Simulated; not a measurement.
# The 1T-NiS2 bilayer (AA) between two gates

Aim: screening and gap of the neutral 1T-NiS2 bilayer (AA) between oppositely charged gates.

Program: an electronic-structure code. Level of theory: plane-wave DFT, PBE-D3(BJ), built-in PAW. Results are calculated unless marked as measured.

## (1) Starting point

The cell holds 6 atoms: 4 S and 2 Ni. Its edges and angles: a = 3.350 Å, b = 3.350 Å, c = 45.175 Å, α = 90.0°, β = 90.0°, γ = 120.0°. Regions: layer 1: 1T-NiS2, 3 atoms (2 S and 1 Ni); layer 2: 1T-NiS2, 3 atoms (2 S and 1 Ni). Vacuum lies along c.

Structure file:

```cif
data_structure
_symmetry_space_group_name_H-M 'P 1'
_symmetry_Int_Tables_number 1
_cell_length_a 3.3500
_cell_length_b 3.3500
_cell_length_c 45.1748
_cell_angle_alpha 90.000
_cell_angle_beta 90.000
_cell_angle_gamma 120.000
_cell_volume 439.05
loop_
_atom_site_label
_atom_site_type_symbol
_atom_site_fract_x
_atom_site_fract_y
_atom_site_fract_z
_atom_site_occupancy
S1 S 0.66667 0.33333 0.42170 1
Ni2 Ni 0.00000 0.00000 0.44425 1
S3 S 0.33333 0.66667 0.46680 1
S4 S 0.66667 0.33333 0.53320 1
Ni5 Ni 0.00000 0.00000 0.55575 1
S6 S 0.33333 0.66667 0.57830 1
```

## (2) Relaxation

The starting cell is a guess, so the in-plane lattice and the atoms are relaxed first, with the slab cut off from its images along the normal.

input.yaml reads:

```yaml
crystal:
  lattice:
    - [3.35, 0.0, 0.0]
    - [-1.675, 2.9011851027, 0.0]
    - [0.0, 0.0, 45.1748254793]
  atoms:
    - { symbol: S, position: [0.6666666667, 0.3333333333, 0.4216950436] }
    - { symbol: Ni, position: [0.0, 0.0, 0.4442453548] }
    - { symbol: S, position: [0.3333333333, 0.6666666667, 0.4667956659] }
    - { symbol: S, position: [0.6666666667, 0.3333333333, 0.5332043341] }
    - { symbol: Ni, position: [0.0, 0.0, 0.5557546452] }
    - { symbol: S, position: [0.3333333333, 0.6666666667, 0.5783049564] }
  periodic: [true, true, false]
kpoints:
  mp_grid: { grid: [12, 12, 1] }
hamiltonian:
  xc: pbe
  dispersion: d3bj
scf:
  occupations: { method: fermi_dirac, width: 0.05 }
  convergence: { dr2_threshold: 1.0e-09 }
relax:
  f_tol: 0.004
  max_steps: 90
  cell: {}
output:
  write_potential: true
  write_density: true
  volumetric_format: npy
```

Command:

```bash
$ dft run input.yaml --threads 4 --pin off --max-ram 8192MiB --backend cpu --events-out ev --progress --plain --runs-dir out
```

Numbers of over 12 decimals in the logs are rounded to 6 here.

Output:

```text
Warning: relax.cell: scf.convergence.dr2_threshold = 1e-9 eV is looser than the 2.05796840724e-10 eV advised for a relaxation that steers and ends on the stress (1e-10 eV for each atom of the cell: 6, times the square of relax.cell.stress_2d_tol = 0.05 N/m over 17.1 Å (the atoms' height at the walk's start and 5 Å past either face), 2.928e-2 GPa, over a crystal's default 0.05). What an SCF threshold leaves in a stress goes as its square root, and in the free energy as the threshold itself, and one threshold admits the most on a small cell: [figures from the program's tests cut] Set scf.convergence.dr2_threshold to 2.05796840724e-10 eV or tighter. [rest of the remark cut]
Engine: dft, x86_64-unknown-linux-gnu
Pseudopotentials: kind: paw
Pseudopotential: S, paw, valence charge 6, recommended cutoff 420 eV (normal), S.paw
Pseudopotential: Ni, paw, valence charge 18, recommended cutoff 420 eV (normal), Ni.paw
Functional definition: PBE
  parameter kappa = 0.804
  parameter beta = 0.066725
  exchange = pbe_x(kappa = kappa, mu = beta*pi^2/3)
  correlation = pbe_c(beta = beta)
Crystal: 6 atoms, lattice volume = 439.053 Å³
Basis set: ecut = 420 eV, 8683 PW (Γ), exchange–correlation on 48×48×640 points (8 copies of the dense FFT grid, shifted against one another)
Bands: 36, of which v1, the nominal top of the filled ones, is band 30 counted from 1 (29 counted from 0)
Symmetry: 12 space group operations
Space group: P-3m1 (ITA 164), of the structure as read, at distance tolerance 7.6e-5 Å
k-points: 19 of 144
Non-local potential: S, projectors of the file, l = 0: 2, l = 1: 2, l = 2: 2
Non-local potential: Ni, projectors of the file, l = 0: 3, l = 1: 2, l = 2: 3, l = 3: 1
PAW form: soft (Blöchl's): semilocal exchange-correlation on the pseudo side does not see the compensation charge
PAW one-centre angular grid: S, 110 points (default); XC on 64 Gauss nodes
PAW one-centre angular grid: Ni, 590 points (default); XC on 64 Gauss nodes
Initial density: superposition of atomic densities (neutral atoms: chi_scale 0, normalization atom), corrected by the library's trained network
Initial wavefunctions: pseudopotential atomic-orbital guess
Functional: x = pbe(κ = 0.804, μ = 0.219515), c = pbe(β = 0.066725)
SCF iter   1: F=—  HF=-15290.275864 eV  |F-HF|=—  |Δ(HF+E_count)|=         —  Δρ=3.04e-3  dr2=2.98e-2  ethr=1.77e-3  ⟨swp⟩=18.8  Hψ=5588  notcnv=0
preconditioner: auto → LDOS  [insulator: Δε(μ)=0.274 eV  Ē_g=8.084 eV  σ=0.050 eV  W_gap=0.60  n_scr=28 (ndim 8)  ℏωp=11.8 eV  f_vac=0.763  D(μ)=1.29/eV (n_scr^D=10)  ε∞_Penn≈3.1  β→1.0]
SCF iter   2: F=—  HF=-15290.286288 eV  |F-HF|=—  |Δ(HF+E_count)|=   1.04e-2  Δρ=5.96e-3  dr2=1.21e-1  ethr=4.97e-5  ⟨swp⟩=4.3  Hψ=1992  notcnv=0
SCF iter   3: F=—  HF=-15290.278697 eV  |F-HF|=—  |Δ(HF+E_count)|=   7.59e-3  Δρ=2.63e-3  dr2=2.13e-2  ethr=4.97e-5  ⟨swp⟩=2.9  Hψ=1381  notcnv=0
SCF iter   4: F=—  HF=-15290.276659 eV  |F-HF|=—  |Δ(HF+E_count)|=   2.04e-3  Δρ=3.57e-4  dr2=5.77e-4  ethr=3.56e-5  ⟨swp⟩=2.6  Hψ=1056  notcnv=0
SCF iter   5: F=—  HF=-15290.276657 eV  |F-HF|=—  |Δ(HF+E_count)|=   1.85e-6  Δρ=5.28e-5  dr2=3.38e-5  ethr=9.61e-7  ⟨swp⟩=3.1  Hψ=1522  notcnv=0
SCF iter   6: F=—  HF=-15290.276578 eV  |F-HF|=—  |Δ(HF+E_count)|=   7.94e-5  Δρ=1.03e-5  dr2=4.53e-7  ethr=5.64e-8  ⟨swp⟩=3.2  Hψ=1356  notcnv=0
SCF iter   7: F=—  HF=-15290.276516 eV  |F-HF|=—  |Δ(HF+E_count)|=   6.15e-5  Δρ=4.78e-6  dr2=1.24e-7  ethr=7.54e-10  ⟨swp⟩=3.1  Hψ=1653  notcnv=0
SCF iter   8: F=—  HF=-15290.276516 eV  |F-HF|=—  |Δ(HF+E_count)|=   2.04e-7  Δρ=1.30e-6  dr2=8.45e-9  ethr=2.07e-10  ⟨swp⟩=2.9  Hψ=1349  notcnv=0
SCF iter   9: F=-15290.276516 eV  HF=-15290.276516 eV  |F-HF|=5.37e-9  |Δ(HF+E_count)|=   1.44e-8  Δρ=3.53e-7  dr2=4.91e-10  ethr=1.67e-12  ⟨swp⟩=12.4  Hψ=6022  notcnv=0
SCF 1 converged in 9 iterations: F = -15290.276516 eV  dr2 = 4.91e-10
  greatest PAW one-centre occupation: 1.000 electrons in one spin orbital (limit 2), on the Ni atom at site 4 (counted from 0), in its partial waves of l = 1
relax step   1: F+E_penalty+E_count = -15290.27651649 eV  Δ(F+E_penalty+E_count) = +0.000e0 eV  max|allowed force component| = 1.939e0 eV/Å  Δτ_max = 0.0000 Å  P = +8.992 N/m  Ω = 439.053 Å³  fix = [c, alpha, beta]  reactions: c +0.000 N/m  (9 SCF iters, accepted)
Crystal: 6 atoms, lattice volume = 430.102 Å³
Basis set: ecut = 420 eV, 8515 PW (Γ), exchange–correlation on 48×48×640 points (8 copies of the dense FFT grid, shifted against one another)
Initial density: handed on by an earlier stage of this run
Initial wavefunctions: those handed on with the density
iter 1 solved again at ethr=1.38e-4 eV; its pass at ethr=3.10e-3 eV (dr2=8.29e-2 eV) is discarded
SCF iter   1: F=—  HF=-15290.772342 eV  |F-HF|=—  |Δ(HF+E_count)|=         —  Δρ=1.07e-2  dr2=8.46e-2  ethr=1.38e-4  ⟨swp⟩=2.4  Hψ=4901  notcnv=0
preconditioner: auto → LDOS  [metal: Δε(μ)=0.016 eV  Ē_g=7.833 eV  σ=0.050 eV  W_gap=0.08  n_scr=28 (ndim 8)  ℏωp=11.9 eV  f_vac=0.761  D(μ)=2.19/eV (n_scr^D=12)  β→1.0]
SCF iter   2: F=—  HF=-15290.809088 eV  |F-HF|=—  |Δ(HF+E_count)|=   3.67e-2  Δρ=2.26e-3  dr2=2.71e-2  ethr=1.38e-4  ⟨swp⟩=2.9  Hψ=1245  notcnv=0
SCF iter   3: F=—  HF=-15290.805553 eV  |F-HF|=—  |Δ(HF+E_count)|=   3.54e-3  Δρ=1.35e-3  dr2=1.01e-2  ethr=4.52e-5  ⟨swp⟩=3.2  Hψ=1647  notcnv=0
SCF iter   4: F=—  HF=-15290.804612 eV  |F-HF|=—  |Δ(HF+E_count)|=   9.41e-4  Δρ=2.81e-4  dr2=7.85e-4  ethr=1.68e-5  ⟨swp⟩=2.8  Hψ=1120  notcnv=0
SCF iter   5: F=—  HF=-15290.804468 eV  |F-HF|=—  |Δ(HF+E_count)|=   1.44e-4  Δρ=9.85e-5  dr2=4.50e-5  ethr=1.31e-6  ⟨swp⟩=2.0  Hψ=1111  notcnv=0
SCF iter   6: F=—  HF=-15290.804360 eV  |F-HF|=—  |Δ(HF+E_count)|=   1.08e-4  Δρ=2.12e-5  dr2=3.72e-6  ethr=7.49e-8  ⟨swp⟩=3.1  Hψ=1631  notcnv=0
SCF iter   7: F=—  HF=-15290.804300 eV  |F-HF|=—  |Δ(HF+E_count)|=   5.94e-5  Δρ=1.07e-5  dr2=4.66e-7  ethr=6.20e-9  ⟨swp⟩=2.4  Hψ=1198  notcnv=0
SCF iter   8: F=—  HF=-15290.804301 eV  |F-HF|=—  |Δ(HF+E_count)|=   4.17e-7  Δρ=2.34e-6  dr2=2.55e-8  ethr=7.76e-10  ⟨swp⟩=2.7  Hψ=1391  notcnv=0
SCF iter   9: F=—  HF=-15290.804301 eV  |F-HF|=—  |Δ(HF+E_count)|=   7.51e-8  Δρ=3.81e-7  dr2=1.06e-9  ethr=4.24e-11  ⟨swp⟩=3.5  Hψ=1592  notcnv=0
SCF iter  10: F=-15290.804301 eV  HF=-15290.804301 eV  |F-HF|=5.46e-10  |Δ(HF+E_count)|=   3.39e-9  Δρ=1.71e-7  dr2=2.18e-10  ethr=1.67e-12  ⟨swp⟩=11.1  Hψ=5540  notcnv=0
SCF 2 converged in 10 iterations: F = -15290.804301 eV  dr2 = 2.18e-10
[...]
SCF iter   7: F=—  HF=-15290.909338 eV  |F-HF|=—  |Δ(HF+E_count)|=   9.35e-5  Δρ=1.72e-5  dr2=2.16e-6  ethr=9.11e-8  ⟨swp⟩=2.4  Hψ=1123  notcnv=0
SCF iter   8: F=—  HF=-15290.909281 eV  |F-HF|=—  |Δ(HF+E_count)|=   5.69e-5  Δρ=3.99e-6  dr2=8.27e-8  ethr=3.60e-9  ⟨swp⟩=3.3  Hψ=1583  notcnv=0
SCF iter   9: F=—  HF=-15290.909281 eV  |F-HF|=—  |Δ(HF+E_count)|=   7.37e-8  Δρ=2.36e-6  dr2=1.74e-8  ethr=1.38e-10  ⟨swp⟩=3.2  Hψ=1531  notcnv=0
SCF iter  10: F=—  HF=-15290.909281 eV  |F-HF|=—  |Δ(HF+E_count)|=   1.53e-8  Δρ=5.38e-7  dr2=1.28e-9  ethr=2.90e-11  ⟨swp⟩=2.5  Hψ=1177  notcnv=0
SCF iter  11: F=-15290.909281 eV  HF=-15290.909281 eV  |F-HF|=5.24e-9  |Δ(HF+E_count)|=   2.36e-8  Δρ=2.98e-7  dr2=2.77e-10  ethr=1.67e-12  ⟨swp⟩=11.0  Hψ=5385  notcnv=0
SCF 3 converged in 11 iterations: F = -15290.909281 eV  dr2 = 2.77e-10
relax step   3: F+E_penalty+E_count = -15290.90928078 eV  Δ(F+E_penalty+E_count) = -1.050e-1 eV  max|allowed force component| = 9.967e-2 eV/Å  Δτ_max = 0.1957 Å  P = +1.223 N/m  Ω = 431.073 Å³  energy of the carried Pulay correction = +2.983e-4 eV  fix = [c, alpha, beta]  reactions: c +0.000 N/m  (11 SCF iters, accepted)
[...]
relax step   4: F+E_penalty+E_count = -15290.91450081 eV  Δ(F+E_penalty+E_count) = -5.220e-3 eV  max|allowed force component| = 7.309e-2 eV/Å  Δτ_max = 0.0604 Å  P = +0.199 N/m  Ω = 435.539 Å³  energy of the carried Pulay correction = +1.307e-4 eV  fix = [c, alpha, beta]  reactions: c +0.000 N/m  (10 SCF iters, accepted)
[...]
relax step   5: F+E_penalty+E_count = -15290.91604955 eV  Δ(F+E_penalty+E_count) = -1.549e-3 eV  max|allowed force component| = 1.020e-2 eV/Å  Δτ_max = 0.0203 Å  P = +0.025 N/m  Ω = 436.499 Å³  energy of the carried Pulay correction = +9.490e-5 eV  fix = [c, alpha, beta]  reactions: c +0.000 N/m  (8 SCF iters, accepted)
[...]
relax step   6: F+E_penalty+E_count = -15290.91606922 eV  Δ(F+E_penalty+E_count) = -1.967e-5 eV  max|allowed force component| = 7.088e-4 eV/Å  Δτ_max = 0.0028 Å  P = -0.002 N/m  Ω = 436.624 Å³  energy of the carried Pulay correction = +9.024e-5 eV  fix = [c, alpha, beta]  reactions: c -0.000 N/m  (6 SCF iters, accepted)
Initial wavefunctions: pseudopotential atomic-orbital guess (no wavefunctions were taken with the density)
iter 1 solved again at ethr=3.79e-7 eV; its pass at ethr=3.10e-3 eV (dr2=2.27e-4 eV) is discarded
SCF iter   1: F=—  HF=-15290.916149 eV  |F-HF|=—  |Δ(HF+E_count)|=         —  Δρ=2.38e-6  dr2=7.64e-9  ethr=3.79e-7  ⟨swp⟩=5.3  Hψ=8135  notcnv=0
eigensolver tolerance schedule: the retry pair's looser diagonalisation over-reported the residual by 29771.98 of it (diagonalisation noise at an unbounded share of the residual, at the tolerance the schedule requests for it); recorded, not acted on — ethr = c·dr2/N_el stays at c = 1.0e-1
preconditioner: auto → LDOS  [metal: Δε(μ)=0.011 eV  Ē_g=7.754 eV  σ=0.050 eV  W_gap=0.06  n_scr=28 (ndim 8)  ℏωp=11.8 eV  f_vac=0.769  D(μ)=2.29/eV (n_scr^D=14)  β→1.0]
SCF iter   2: F=—  HF=-15290.915995 eV  |F-HF|=—  |Δ(HF+E_count)|=   1.54e-4  Δρ=1.05e-5  dr2=3.02e-7  ethr=1.27e-11  ⟨swp⟩=6.2  Hψ=3086  notcnv=0
SCF iter   3: F=—  HF=-15290.915994 eV  |F-HF|=—  |Δ(HF+E_count)|=   1.64e-7  Δρ=3.81e-6  dr2=4.47e-8  ethr=1.27e-11  ⟨swp⟩=2.4  Hψ=1324  notcnv=0
SCF iter   4: F=—  HF=-15290.915994 eV  |F-HF|=—  |Δ(HF+E_count)|=   1.28e-7  Δρ=1.03e-6  dr2=5.63e-9  ethr=1.27e-11  ⟨swp⟩=3.3  Hψ=1441  notcnv=0
SCF iter   5: F=-15290.915995 eV  HF=-15290.915994 eV  |F-HF|=1.30e-8  |Δ(HF+E_count)|=   3.30e-9  Δρ=1.12e-7  dr2=2.11e-10  ethr=1.67e-12  ⟨swp⟩=14.6  Hψ=6380  notcnv=0
SCF 7 converged in 5 iterations: F = -15290.915995 eV  dr2 = 2.11e-10
relax step   7: F+E_penalty+E_count = -15290.91599450 eV  Δ(F+E_penalty+E_count) = +7.472e-5 eV  max|allowed force component| = 7.072e-4 eV/Å  Δτ_max = 0.0000 Å  P = -0.007 N/m  Ω = 436.624 Å³  fix = [c, alpha, beta]  reactions: c -0.000 N/m  stress off target by 6.91e-3 N/m on what of the cell is left free  SCF on the basis re-selected at this cell (its energy is not comparable with the rows above)  (5 SCF iters)
basis re-selected at this cell: Δ(F+E_penalty+E_count) = +7.472e-5 eV, ΔP = -0.005 N/m vs the last step (what re-selecting the basis moved, of the pressure what is left beyond the Pulay correction that the steps carried, after the strain that the cell walked since its last selection, with what the two solves' SCF thresholds leave and, on support functions, any second-order correction that the steps lacked; it is no m [...]
WARN: The output density's exchange-correlation potential varies sharply where the density is thin. Do not read a vacuum level from v_tot or v_xc, or from such a field of the output density. On a cell that repeats whose density bears no net charge and no dipole along the vacuum's axis use v_es (v_loc + v_h of the components); under efield.dipole_correction with no amplitude use v_es + v_field, which holds any externa [...]
SCF converged after 5 iterations
Free energy (F): -15290.915995 eV
Harris-Foulkes:  -15290.915994 eV  (|F-HF|=1.30e-8)
Internal energy: -15290.897780 eV  (E = F + TS)
E sigma→0 (E₀):  -15290.906887 eV
Entropy (-TS):   -0.018215 eV (-3.036 meV/atom)
Fermi energy:    -5.471180 eV
--- Per-component energies (eV) ---
  E_band       = -1751.537332
  E_kinetic    = 989.691531
  E_local      = -297703.667634  (includes V_loc(G=0)·N_el)
  E_nonlocal   = 1377.064850
  E_hartree    = 147605.066282
  E_xc         = -558.341396
  E_vxc        = -569.070446  (∫ρ·V_xc dr)
  E_paw        = -5652.610566  (= ΣΔE_a)
  E_vpaw       = -1055.692943  (= ΣTr[D̂ρ^β])
  E_aug_tail   = 0.001000  (compensation charges beyond the density's cutoff)
  E_ewald      = 138653.793907
  E_disp       = -1.895754  (pairwise vdW)
  E_smearing   = -0.018215  (= −TS)
  E_closure    = 0.000000  (closes the sum)
  Σ components = -15290.915995   (vs F -15290.915995, Δ=0.00e0)
--- Forces (eV/Å), atoms counted from 1 ---
  atom   1  S      0.00000000    -0.00000000    -0.00030846
  atom   2  Ni     0.00000000    -0.00000000     0.00070725
  atom   3  S      0.00000000     0.00000000    -0.00062337
  atom   4  S     -0.00000000    -0.00000000     0.00062337
  atom   5  Ni     0.00000000     0.00000000    -0.00070725
  atom   6  S      0.00000000     0.00000000     0.00030846
  max |Σ_I F_I| component: 6.94e-18 eV/Å
--- 2D stress c σ (N/m, compression-positive) ---
       -0.006907       0.000000       0.000000
        0.000000      -0.006907       0.000000
        0.000000       0.000000      -0.000000
  P = ½ c Tr σ = -0.0069 N/m
--- Band table (eV; the first three rows and the last of 19) ---
  k-point 0: bands = [... 26 lower, -6.2219, -5.8784, -5.8784, -4.9309, -4.2544, -4.2544, -3.8651, -3.8651, ... 2 higher]
  k-point 1: bands = [... 26 lower, -6.3046, -6.1674, -5.9369, -4.9438, -4.4620, -4.3315, -4.1933, -3.8944, ... 2 higher]
  k-point 2: bands = [... 26 lower, -6.5513, -6.3907, -6.1562, -5.7280, -4.9091, -4.4704, -4.3185, -3.9367, ... 2 higher]
  k-point 18: bands = [... 26 lower, -7.4278, -7.4278, -7.1596, -7.1596, -5.4232, -5.4232, -4.2264, -4.2264, ... 2 higher]
  the weakly bound empty levels are not read free of the cell's end (no_gap_told)
--- Relaxed structure (6 steps of the walk, 6 accepted, 1 SCFs on fresh bases) ---
  F+E_penalty+E_count = -15290.91599450 eV   max|allowed force component| = 7.072e-4 eV/Å   (the final SCF, on the basis selected at the relaxed cell)
  cell:  # Å, volume = 436.6238 Å³
    - [3.340721, 0, 0]
    - [-1.670360, 2.893149, 0]
    - [0, 0, 45.1748254793]
  atoms:
    - { symbol: S, position: [0.666667, 0.333333, 0.424324] }
    - { symbol: Ni, position: [0, 0, 0.450554] }
    - { symbol: S, position: [0.333333, 0.666667, 0.475899] }
    - { symbol: S, position: [0.666667, 0.333333, 0.524101] }
    - { symbol: Ni, position: [0, 0, 0.549446] }
    - { symbol: S, position: [0.333333, 0.666667, 0.575676] }
```

The job ended after 1.7 min (4 threads of Intel Xeon at 2.50GHz (Skylake/Cascade Lake), shared host; peak memory 1 GiB; 6 min of CPU time).

This run has no spin polarisation, although Ni can carry a moment.

The steps of the relaxation:

```
step  energy less that of the first step (eV)  largest force component (eV/Å)  volume (Å³)
   1                                   0.0000                          1.9392       439.05
   2                                  -0.5278                          0.6221       430.10
   3                                  -0.6328                          0.0997       431.07
   4                                  -0.6380                          0.0731       435.54
   5                                  -0.6395                          0.0102       436.50
   6                                  -0.6396                          0.0007       436.62
  7*                                  -0.6395                          0.0007       436.62
```

Relaxation steps marked * repeat the geometry before them on a plane-wave basis chosen anew for their cell, so energy and pressure can jump there.

Forces are held to the 12 operations that the run works with; a distortion that breaks them can't arise in this run.

```
cell as run  before  after  change
      a (Å)   3.350  3.341  -0.3 %
      b (Å)   3.350  3.341  -0.3 %
```

The atoms that moved most (Å, along periodic axes as changes of fractional coordinates times the final cell, across vacuum about the mean position):

```
atom     dx     dy      dz  length
  S3  0.000  0.000   0.411   0.411
  S4  0.000  0.000  -0.411   0.411
 Ni5  0.000  0.000  -0.285   0.285
 Ni2  0.000  0.000   0.285   0.285
  S1  0.000  0.000   0.119   0.119
  S6  0.000  0.000  -0.119   0.119
```

The relaxed structure:

```cif
data_structure
_symmetry_space_group_name_H-M 'P 1'
_symmetry_Int_Tables_number 1
_cell_length_a 3.3407
_cell_length_b 3.3407
_cell_length_c 45.1748
_cell_angle_alpha 90.000
_cell_angle_beta 90.000
_cell_angle_gamma 120.000
_cell_volume 436.62
loop_
_atom_site_label
_atom_site_type_symbol
_atom_site_fract_x
_atom_site_fract_y
_atom_site_fract_z
_atom_site_occupancy
S1 S 0.66667 0.33333 0.42432 1
Ni2 Ni 0.00000 0.00000 0.45055 1
S3 S 0.33333 0.66667 0.47590 1
S4 S 0.66667 0.33333 0.52410 1
Ni5 Ni 0.00000 0.00000 0.54945 1
S6 S 0.33333 0.66667 0.57568 1
```

This step gave:

```yaml
energy_at_zero_smearing: -15290.9069 eV
```

The lattice constant a goes from 3.350 to 3.341 Å.

(Part 1 of 3 ends here.)

[Logs are printed without paths, hosts, clocks, repeated set-up lines and the standing remarks that a program may print on its own settings, such as how far it seeks lower states.]

[Hosts, paths, dates, database ids (printed as entryN), source tags and the programs' standing remarks are cut or masked in the printed files.]

[Maps of the electrostatic potential energy from the program leave out the sawtooth potential of an applied field or a dipole correction, so their vacuum need not be flat; planar profiles and work functions include it.]
